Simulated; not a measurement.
**Simulated STM of Pd(110)-(2x1)-K surface alloy**

What would an STM show on Pd(110)-(2x1)-K surface alloy at several biases?

Calculated with an electronic-structure code; plane-wave DFT, PBE, built-in PAW, in the first sound run; inputs show where later runs differ.

**1. Set-up**

The cell holds 10 atoms: 9 Pd and 1 K. Its edges and angles: a = 3.890 Å, b = 5.501 Å, c = 23.825 Å, α = 90.0°, β = 90.0°, γ = 90.0°. Vacuum lies along c.

**2. Relaxing the slab**

The structure is relaxed first, because levels and dipoles at a surface follow the positions of the outer atoms.

input.yaml reads:

```yaml
crystal:
  lattice:
    - [3.89, 0.0, 0.0]
    - [0.0, 5.5012907576, 0.0]
    - [0.0, 0.0, 23.8252907576]
  atoms:
    - { symbol: Pd, position: [0.0, 0.0, 0.3567637468] }
    - { symbol: Pd, position: [0.0, 0.5, 0.3567637468] }
    - { symbol: Pd, position: [0.5, 0.25, 0.4144890734] }
    - { symbol: Pd, position: [0.5, 0.75, 0.4144890734] }
    - { symbol: Pd, position: [0.0, 0.0, 0.4722144] }
    - { symbol: Pd, position: [0.0, 0.5, 0.4722144] }
    - { symbol: Pd, position: [0.5, 0.25, 0.5299397265] }
    - { symbol: Pd, position: [0.5, 0.75, 0.5299397265] }
    - { symbol: Pd, position: [0.0, 0.0, 0.5876650531] }
    - { symbol: K, position: [0.0, 0.5, 0.6432362532] }
kpoints:
  mp_grid: { grid: [7, 5, 1] }
hamiltonian:
  xc: pbe
scf:
  occupations: { method: fermi_dirac, width: 0.1 }
  convergence: { dr2_threshold: 1.0e-08 }
efield:
  axis: 3
  dipole_correction: true
  ramp_position: 0.97
  ramp_width: 0.06
relax:
  f_tol: 0.015
  max_steps: 90
  constraints: [{ sites: [0, 1, 2, 3] }]
output:
  write_potential: true
  write_density: true
  volumetric_format: npy
```

The run is started by

```
dft run input.yaml --threads 4 --pin off --max-ram 6144MiB --backend cpu --events-out ev --progress --plain --runs-dir out
```

Numbers of over 12 decimals in the logs are rounded to 6 here.

The program printed:

```text
Engine: dft, aarch64-unknown-linux-gnu
Pseudopotentials: kind: paw
Pseudopotential: Pd, paw, valence charge 18, recommended cutoff 420 eV (normal), Pd.paw
Pseudopotential: K, paw, valence charge 9, recommended cutoff 420 eV (normal), K.paw
Functional definition: PBE
  parameter kappa = 0.804
  parameter beta = 0.066725
  exchange = pbe_x(kappa = kappa, mu = beta*pi^2/3)
  correlation = pbe_c(beta = beta)
Crystal: 10 atoms, lattice volume = 509.862 Å³
Basis set: ecut = 420 eV, 10013 PW (Γ), exchange–correlation on 54×80×320 points (8 copies of the dense FFT grid, shifted against one another)
Bands: 103, of which v1, the nominal top of the filled ones, is band 86 counted from 1 (85 counted from 0)
Symmetry: 4 space group operations
Space group: Pmm2 (ITA 25), of the structure as read, at distance tolerance 8.0e-5 Å
k-points: 12 of 35
Non-local potential: Pd, projectors of the file, l = 0: 2, l = 1: 2, l = 2: 2, l = 3: 1
Non-local potential: K, projectors of the file, l = 0: 3, l = 1: 2, l = 2: 2
PAW form: soft (Blöchl's): semilocal exchange-correlation on the pseudo side does not see the compensation charge
PAW one-centre angular grid: Pd, 590 points (default); XC on 64 Gauss nodes
PAW one-centre angular grid: K, 110 points (default); XC on 64 Gauss nodes
Initial density: superposition of atomic densities (neutral atoms: chi_scale 0, normalization atom), corrected by the library's trained network
Initial wavefunctions: pseudopotential atomic-orbital guess
Functional: x = pbe(κ = 0.804, μ = 0.219515), c = pbe(β = 0.066725)
SCF iter   1: F=—  HF=-64290.579962 eV  |F-HF|=—  |Δ(HF+E_count)|=         —  Δρ=5.78e-3  dr2=9.54e-1  ethr=1.77e-3  p=0.267 e·Å  D=9.46e-2 V/Å  ΔV_dip=-2.25 eV  dr2_dipole=2.70e-1  V_vac-E_F(+/−)=2.32/4.58 eV  ⟨swp⟩=7.8  Hψ=5564  notcnv=0  defer=25
efield: sawtooth ramp at fractional position 0.9700 (set: `efield.ramp_position`, or a place that a band, a saddle search or an elastic batch's reference lends), width 0.0600; the density the first Hamiltonian is built on has a dipole p = 0.267 e·Å; the dipole correction subtracts the counter field D = 9.46e-2 V/Å, which shifts the + side's vacuum level by -2.25 eV against the − side's; the planar-averaged density in the ramp window peaks in size at 5.3e-6 e/Å³
preconditioner: auto → LDOS  [metal: Δε(μ)=0.009 eV  Ē_g=6.239 eV  σ=0.100 eV  W_gap=0.02  n_scr=108 (ndim 8)  ℏωp=16.2 eV  f_vac=0.620  D(μ)=16.62/eV (n_scr^D=136)  β→1.0]
SCF iter   2: F=—  HF=-64290.562697 eV  |F-HF|=—  |Δ(HF+E_count)|=   1.73e-2  Δρ=3.33e-3  dr2=9.75e-2  ethr=5.58e-4  p=0.315 e·Å  D=1.12e-1 V/Å  ΔV_dip=-2.66 eV  dr2_dipole=1.11e-2  V_vac-E_F(+/−)=2.07/4.73 eV  ⟨swp⟩=2.0  Hψ=1551  notcnv=0  defer=43
SCF iter   3: F=—  HF=-64290.562103 eV  |F-HF|=—  |Δ(HF+E_count)|=   5.94e-4  Δρ=1.74e-3  dr2=5.42e-2  ethr=5.70e-5  p=0.322 e·Å  D=1.14e-1 V/Å  ΔV_dip=-2.72 eV  dr2_dipole=3.97e-3  V_vac-E_F(+/−)=2.00/4.72 eV  ⟨swp⟩=2.0  Hψ=1911  notcnv=0  defer=43
SCF iter   4: F=—  HF=-64290.555497 eV  |F-HF|=—  |Δ(HF+E_count)|=   6.61e-3  Δρ=8.15e-4  dr2=4.90e-3  ethr=3.17e-5  p=0.331 e·Å  D=1.17e-1 V/Å  ΔV_dip=-2.80 eV  dr2_dipole=7.38e-5  V_vac-E_F(+/−)=1.96/4.76 eV  ⟨swp⟩=2.2  Hψ=1743  notcnv=0  defer=43
SCF iter   5: F=—  HF=-64290.555461 eV  |F-HF|=—  |Δ(HF+E_count)|=   3.56e-5  Δρ=2.67e-4  dr2=1.52e-3  ethr=2.86e-6  p=0.335 e·Å  D=1.19e-1 V/Å  ΔV_dip=-2.83 eV  dr2_dipole=2.86e-5  V_vac-E_F(+/−)=1.94/4.76 eV  ⟨swp⟩=2.2  Hψ=1918  notcnv=0  defer=43
SCF iter   6: F=—  HF=-64290.555486 eV  |F-HF|=—  |Δ(HF+E_count)|=   2.52e-5  Δρ=1.27e-4  dr2=2.01e-4  ethr=8.88e-7  p=0.336 e·Å  D=1.19e-1 V/Å  ΔV_dip=-2.84 eV  dr2_dipole=4.47e-8  V_vac-E_F(+/−)=1.93/4.77 eV  ⟨swp⟩=1.9  Hψ=1342  notcnv=0  defer=43
SCF iter   7: F=—  HF=-64290.555491 eV  |F-HF|=—  |Δ(HF+E_count)|=   4.93e-6  Δρ=5.13e-5  dr2=2.24e-5  ethr=1.18e-7  p=0.337 e·Å  D=1.20e-1 V/Å  ΔV_dip=-2.85 eV  dr2_dipole=2.02e-6  V_vac-E_F(+/−)=1.92/4.77 eV  ⟨swp⟩=2.1  Hψ=1618  notcnv=0  defer=43
SCF iter   8: F=—  HF=-64290.555545 eV  |F-HF|=—  |Δ(HF+E_count)|=   5.43e-5  Δρ=1.69e-5  dr2=2.37e-6  ethr=1.31e-8  p=0.337 e·Å  D=1.20e-1 V/Å  ΔV_dip=-2.85 eV  dr2_dipole=3.93e-9  V_vac-E_F(+/−)=1.92/4.77 eV  ⟨swp⟩=2.1  Hψ=1742  notcnv=0  defer=43
SCF iter   9: F=—  HF=-64290.555062 eV  |F-HF|=—  |Δ(HF+E_count)|=   4.83e-4  Δρ=8.16e-6  dr2=6.27e-7  ethr=1.39e-9  p=0.337 e·Å  D=1.20e-1 V/Å  ΔV_dip=-2.85 eV  dr2_dipole=3.40e-9  V_vac-E_F(+/−)=1.92/4.77 eV  ⟨swp⟩=2.2  Hψ=1823  notcnv=0  defer=42
SCF iter  10: F=—  HF=-64290.555062 eV  |F-HF|=—  |Δ(HF+E_count)|=   3.26e-8  Δρ=4.13e-6  dr2=1.56e-7  ethr=3.67e-10  p=0.337 e·Å  D=1.20e-1 V/Å  ΔV_dip=-2.85 eV  dr2_dipole=1.01e-9  V_vac-E_F(+/−)=1.92/4.77 eV  ⟨swp⟩=2.0  Hψ=1700  notcnv=0  defer=42
SCF iter  11: F=—  HF=-64290.555062 eV  |F-HF|=—  |Δ(HF+E_count)|=   1.67e-7  Δρ=1.43e-6  dr2=1.63e-8  ethr=9.11e-11  p=0.337 e·Å  D=1.20e-1 V/Å  ΔV_dip=-2.85 eV  dr2_dipole=2.33e-10  V_vac-E_F(+/−)=1.92/4.77 eV  ⟨swp⟩=2.2  Hψ=1716  notcnv=0  defer=42
SCF iter  12: F=-64290.555062 eV  HF=-64290.555062 eV  |F-HF|=1.17e-8  |Δ(HF+E_count)|=   6.07e-8  Δρ=5.99e-7  dr2=2.54e-9  ethr=5.85e-12  p=0.337 e·Å  D=1.20e-1 V/Å  ΔV_dip=-2.85 eV  dr2_dipole=1.60e-10  V_vac-E_F(+/−)=1.92/4.77 eV  ⟨swp⟩=8.4  Hψ=7411  notcnv=0
SCF 1 converged in 12 iterations: F = -64290.555062 eV  dr2 = 2.54e-9
  greatest PAW one-centre occupation: 0.999 electrons in one spin orbital (limit 2), on the Pd atom at site 8 (counted from 0), in its partial waves of l = 0
relax step   1: F+E_penalty+E_count = -64290.55506244 eV  Δ(F+E_penalty+E_count) = +0.000e0 eV  max|allowed force component| = 6.226e-1 eV/Å  Δτ_max = 0.0000 Å  (12 SCF iters, accepted)
Initial density: handed on by an earlier stage of this run
Initial wavefunctions: those handed on with the density
iter 1 solved again at ethr=2.31e-4 eV; its pass at ethr=3.10e-3 eV (dr2=3.95e-1 eV) is discarded
SCF iter   1: F=—  HF=-64290.725480 eV  |F-HF|=—  |Δ(HF+E_count)|=         —  Δρ=7.72e-3  dr2=3.80e-1  ethr=2.31e-4  p=0.337 e·Å  D=1.20e-1 V/Å  ΔV_dip=-2.85 eV  dr2_dipole=3.92e-2  V_vac-E_F(+/−)=1.94/4.79 eV  ⟨swp⟩=1.4  Hψ=4316  notcnv=0  defer=36
[...]
SCF iter   9: F=—  HF=-64290.676430 eV  |F-HF|=—  |Δ(HF+E_count)|=   4.10e-7  Δρ=2.66e-6  dr2=7.18e-8  ethr=2.96e-10  p=0.340 e·Å  D=1.21e-1 V/Å  ΔV_dip=-2.88 eV  dr2_dipole=3.34e-9  V_vac-E_F(+/−)=1.91/4.79 eV  ⟨swp⟩=2.3  Hψ=1766  notcnv=0  defer=44
SCF iter  10: F=—  HF=-64290.676430 eV  |F-HF|=—  |Δ(HF+E_count)|=   1.99e-7  Δρ=9.62e-7  dr2=1.10e-8  ethr=4.20e-11  p=0.340 e·Å  D=1.21e-1 V/Å  ΔV_dip=-2.88 eV  dr2_dipole=7.40e-11  V_vac-E_F(+/−)=1.91/4.79 eV  ⟨swp⟩=2.0  Hψ=1522  notcnv=0  defer=44
SCF iter  11: F=-64290.676430 eV  HF=-64290.676430 eV  |F-HF|=1.95e-9  |Δ(HF+E_count)|=   8.02e-9  Δρ=5.20e-7  dr2=3.77e-9  ethr=5.85e-12  p=0.340 e·Å  D=1.21e-1 V/Å  ΔV_dip=-2.88 eV  dr2_dipole=4.93e-10  V_vac-E_F(+/−)=1.91/4.79 eV  ⟨swp⟩=8.0  Hψ=7139  notcnv=0
SCF 3 converged in 11 iterations: F = -64290.676430 eV  dr2 = 3.77e-9
relax step   3: F+E_penalty+E_count = -64290.67642982 eV  Δ(F+E_penalty+E_count) = -1.135e-2 eV  max|allowed force component| = 3.206e-2 eV/Å  Δτ_max = 0.1066 Å  (11 SCF iters, accepted)
SCF iter   1: F=—  HF=-64290.677188 eV  |F-HF|=—  |Δ(HF+E_count)|=         —  Δρ=3.41e-4  dr2=3.08e-3  ethr=3.55e-6  p=0.340 e·Å  D=1.21e-1 V/Å  ΔV_dip=-2.88 eV  dr2_dipole=6.87e-4  V_vac-E_F(+/−)=1.91/4.79 eV  ⟨swp⟩=3.1  Hψ=2462  notcnv=0  defer=47
efield: sawtooth ramp at fractional position 0.9700 (set: `efield.ramp_position`, or a place that a band, a saddle search or an elastic batch's reference lends), width 0.0600; the density the first Hamiltonian is built on has a dipole p = 0.340 e·Å; the dipole correction subtracts the counter field D = 1.21e-1 V/Å, which shifts the + side's vacuum level by -2.88 eV against the − side's; the planar-averaged density in the ramp window peaks in size at 1.5e-6 e/Å³
preconditioner: auto → LDOS  [metal: Δε(μ)=0.021 eV  Ē_g=6.231 eV  σ=0.100 eV  W_gap=0.05  n_scr=108 (ndim 8)  ℏωp=16.2 eV  f_vac=0.623  D(μ)=16.37/eV (n_scr^D=132)  β→1.0]
SCF iter   2: F=—  HF=-64290.677113 eV  |F-HF|=—  |Δ(HF+E_count)|=   7.59e-5  Δρ=1.90e-4  dr2=3.22e-4  ethr=1.80e-6  p=0.340 e·Å  D=1.21e-1 V/Å  ΔV_dip=-2.87 eV  dr2_dipole=1.71e-5  V_vac-E_F(+/−)=1.92/4.79 eV  ⟨swp⟩=2.2  Hψ=1929  notcnv=0  defer=47
SCF iter   3: F=—  HF=-64290.677057 eV  |F-HF|=—  |Δ(HF+E_count)|=   5.51e-5  Δρ=5.22e-5  dr2=1.08e-4  ethr=1.88e-7  p=0.340 e·Å  D=1.21e-1 V/Å  ΔV_dip=-2.87 eV  dr2_dipole=2.69e-5  V_vac-E_F(+/−)=1.92/4.79 eV  ⟨swp⟩=2.2  Hψ=1856  notcnv=0  defer=47
SCF iter   4: F=—  HF=-64290.677063 eV  |F-HF|=—  |Δ(HF+E_count)|=   5.52e-6  Δρ=3.44e-5  dr2=1.42e-5  ethr=6.34e-8  p=0.339 e·Å  D=1.20e-1 V/Å  ΔV_dip=-2.87 eV  dr2_dipole=2.47e-6  V_vac-E_F(+/−)=1.92/4.79 eV  ⟨swp⟩=2.2  Hψ=1614  notcnv=0  defer=47
SCF iter   5: F=—  HF=-64290.676663 eV  |F-HF|=—  |Δ(HF+E_count)|=   4.00e-4  Δρ=1.04e-5  dr2=1.66e-6  ethr=8.33e-9  p=0.339 e·Å  D=1.20e-1 V/Å  ΔV_dip=-2.87 eV  dr2_dipole=1.61e-7  V_vac-E_F(+/−)=1.92/4.79 eV  ⟨swp⟩=2.2  Hψ=1734  notcnv=0  defer=47
SCF iter   6: F=—  HF=-64290.676664 eV  |F-HF|=—  |Δ(HF+E_count)|=   1.29e-6  Δρ=5.58e-6  dr2=4.28e-7  ethr=9.74e-10  p=0.339 e·Å  D=1.20e-1 V/Å  ΔV_dip=-2.87 eV  dr2_dipole=1.78e-10  V_vac-E_F(+/−)=1.92/4.79 eV  ⟨swp⟩=1.7  Hψ=1363  notcnv=0  defer=47
SCF iter   7: F=—  HF=-64290.676664 eV  |F-HF|=—  |Δ(HF+E_count)|=   1.74e-7  Δρ=2.62e-6  dr2=9.90e-8  ethr=2.50e-10  p=0.339 e·Å  D=1.20e-1 V/Å  ΔV_dip=-2.87 eV  dr2_dipole=1.75e-9  V_vac-E_F(+/−)=1.92/4.79 eV  ⟨swp⟩=1.5  Hψ=1289  notcnv=0  defer=47
SCF iter   8: F=-64290.676665 eV  HF=-64290.676665 eV  |F-HF|=2.05e-8  |Δ(HF+E_count)|=   5.13e-8  Δρ=7.55e-7  dr2=5.22e-9  ethr=5.85e-12  p=0.339 e·Å  D=1.20e-1 V/Å  ΔV_dip=-2.87 eV  dr2_dipole=6.17e-11  V_vac-E_F(+/−)=1.92/4.79 eV  ⟨swp⟩=8.0  Hψ=8148  notcnv=0
SCF 4 converged in 8 iterations: F = -64290.676665 eV  dr2 = 5.22e-9
relax step   4: F+E_penalty+E_count = -64290.67666457 eV  Δ(F+E_penalty+E_count) = -2.347e-4 eV  max|allowed force component| = 5.039e-3 eV/Å  Δτ_max = 0.0136 Å  (8 SCF iters, accepted)
NSCF: frozen V_eff on 12 k-points
the band table was solved once a step of the walk had ended and its energy, with any forces and stress, was formed, with the checks that follow a solve (6362 applications of the Hamiltonian). They found nothing against the state; the energy, forces and stress were not computed again (output.eigenvalues in the input reference)
WARN: The output density's exchange-correlation potential varies sharply where the density is thin. Do not read a vacuum level from v_tot or v_xc, or from such a field of the output density. On a cell that repeats whose density bears no net charge and no dipole along the vacuum's axis use v_es (v_loc + v_h of the components); under efield.dipole_correction with no amplitude use v_es + v_field, which holds any externa [...]
SCF converged after 8 iterations
Free energy (F): -64290.676665 eV
Harris-Foulkes:  -64290.676665 eV  (|F-HF|=2.05e-8)
Internal energy: -64290.145889 eV  (E = F + TS)
E sigma→0 (E₀):  -64290.411277 eV
Entropy (-TS):   -0.530775 eV (-53.078 meV/atom)
Fermi energy:    3.190258 eV
Dipole field:    D = 0.120352 V/Å  (p = 0.339113 e·Å, saw-weighted, corrected)
Work function:   Φ+ = 1.9212 eV   Φ− = 4.7887 eV
Levels:          The Fermi level and band energies are counted from a zero that moves with the ramp; work functions are not
--- Per-component energies (eV) ---
  E_band       = -3983.105905
  E_kinetic    = 4877.366222
  E_local      = -262485.328093  (includes V_loc(G=0)·N_el)
  E_nonlocal   = 1972.440857
  E_hartree    = 128349.533218
  E_xc         = -1646.995580
  E_vxc        = -2060.538313  (∫ρ·V_xc dr)
  E_paw        = -34538.247933  (= ΣΔE_a)
  E_vpaw       = -3000.831294  (= ΣTr[D̂ρ^β])
  E_aug_tail   = 0.001939  (compensation charges beyond the density's cutoff)
  E_efield     = 0.020406  (sawtooth field / dipole correction)
  E_vefield    = 14.702607  (∫n·V_field dr)
  E_ewald      = 99181.063076
  E_smearing   = -0.530775  (= −TS)
  E_closure    = 0.000000  (closes the sum)
  Σ components = -64290.676665   (vs F -64290.676665, Δ=0.00e0)
--- Forces (eV/Å), atoms counted from 1 ---
  atom   1  Pd    -0.00000000     0.00000000     0.15237506
  atom   2  Pd    -0.00000000    -0.00000000     0.27386319
  atom   3  Pd     0.00000000     0.17343277    -0.21429299
  atom   4  Pd     0.00000000    -0.17343277    -0.21429299
  atom   5  Pd    -0.00000000    -0.00000000     0.00503902
  atom   6  Pd    -0.00000000     0.00000000     0.00045978
  atom   7  Pd    -0.00000000    -0.00204427    -0.00189239
  atom   8  Pd     0.00000000     0.00204427    -0.00189239
  atom   9  Pd    -0.00000000     0.00000000     0.00091799
  atom  10  K      0.00000000    -0.00000000    -0.00030930
  max |Σ_I F_I| component: 2.50e-5 eV/Å
--- Band table (eV; the first three rows and the last of 12) ---
  k-point 0: bands = [... 82 lower, 3.0037, 3.0839, 3.1759, 3.2239, 3.3392, 3.5424, 4.2441, 5.1625, ... 13 higher]
  k-point 1: bands = [... 82 lower, 2.9724, 3.1183, 3.1766, 3.2770, 3.2963, 3.4913, 3.8688, 4.1296, ... 13 higher]
  k-point 2: bands = [... 82 lower, 2.7529, 2.7785, 2.9144, 3.0061, 3.1993, 3.3247, 3.5077, 3.7283, ... 13 higher]
  k-point 11: bands = [... 82 lower, 2.6664, 2.6987, 2.9220, 3.1356, 3.6390, 4.1925, 4.6186, 5.0680, ... 13 higher]
--- Relaxed structure (4 steps of the walk, 4 accepted, 0 SCFs on fresh bases) ---
  F+E_penalty+E_count = -64290.67666457 eV   max|allowed force component| = 5.039e-3 eV/Å
  atoms:
    - { symbol: Pd, position: [0.0, 0.0, 0.356764] }
    - { symbol: Pd, position: [0.0, 0.500000, 0.356764] }
    - { symbol: Pd, position: [0.5, 0.250000, 0.414489] }
    - { symbol: Pd, position: [0.5, 0.750000, 0.414489] }
    - { symbol: Pd, position: [0, 0, 0.472101] }
    - { symbol: Pd, position: [-1.5773659077546348e-18, 0.500000, 0.476854] }
    - { symbol: Pd, position: [0.5, 0.252842, 0.534711] }
    - { symbol: Pd, position: [0.5, 0.747158, 0.534711] }
    - { symbol: Pd, position: [4.921664144297564e-19, 0, 0.586217] }
    - { symbol: K, position: [1.8951453963936967e-18, 0.500000, 0.637662] }
```

Elapsed: 67 s, on 4 threads of Arm Neoverse V2, shared host; peak memory 1.6 GiB.

Relaxation path:

```
step  energy less that of the first step (eV)  largest force component (eV/Å)
   1                                   0.0000                          0.6226
   2                                  -0.1100                          0.1801
   3                                  -0.1214                          0.0321
   4                                  -0.1216                          0.0050
```

The run keeps the 4 symmetry operations that it works with, so distortions that break them were not tested.

The atoms that moved most (Å):

```
atom     dx      dy      dz  length
 K10  0.000   0.000  -0.133   0.133
 Pd7  0.000   0.016   0.114   0.115
 Pd8  0.000  -0.016   0.114   0.115
 Pd6  0.000   0.000   0.111   0.111
 Pd9  0.000   0.000  -0.034   0.034
```

This step gave:

```
energy at zero smearing        : -64290.4113 eV
work function, upper face      : 1.921 eV
work function, lower face      : 4.789 eV
dipole along the normal        : 0.3391 e·Å
step between the vacuum levels : -2.867 eV
```

The relaxation took 4 steps and lowered the energy by 0.12 eV; the largest force on the free atoms ends at 0.0050 eV/Å.

The work function of the upper face is 1.92 eV.

(Continued in part 2 of 4.)

[Logs are printed without paths, hosts, clocks, repeated set-up lines and the standing remarks that a program may print on its own settings, such as how far it seeks lower states.]

[Hosts, paths, dates, database ids (printed as entryN), source tags and the programs' standing remarks are cut or masked in the printed files.]
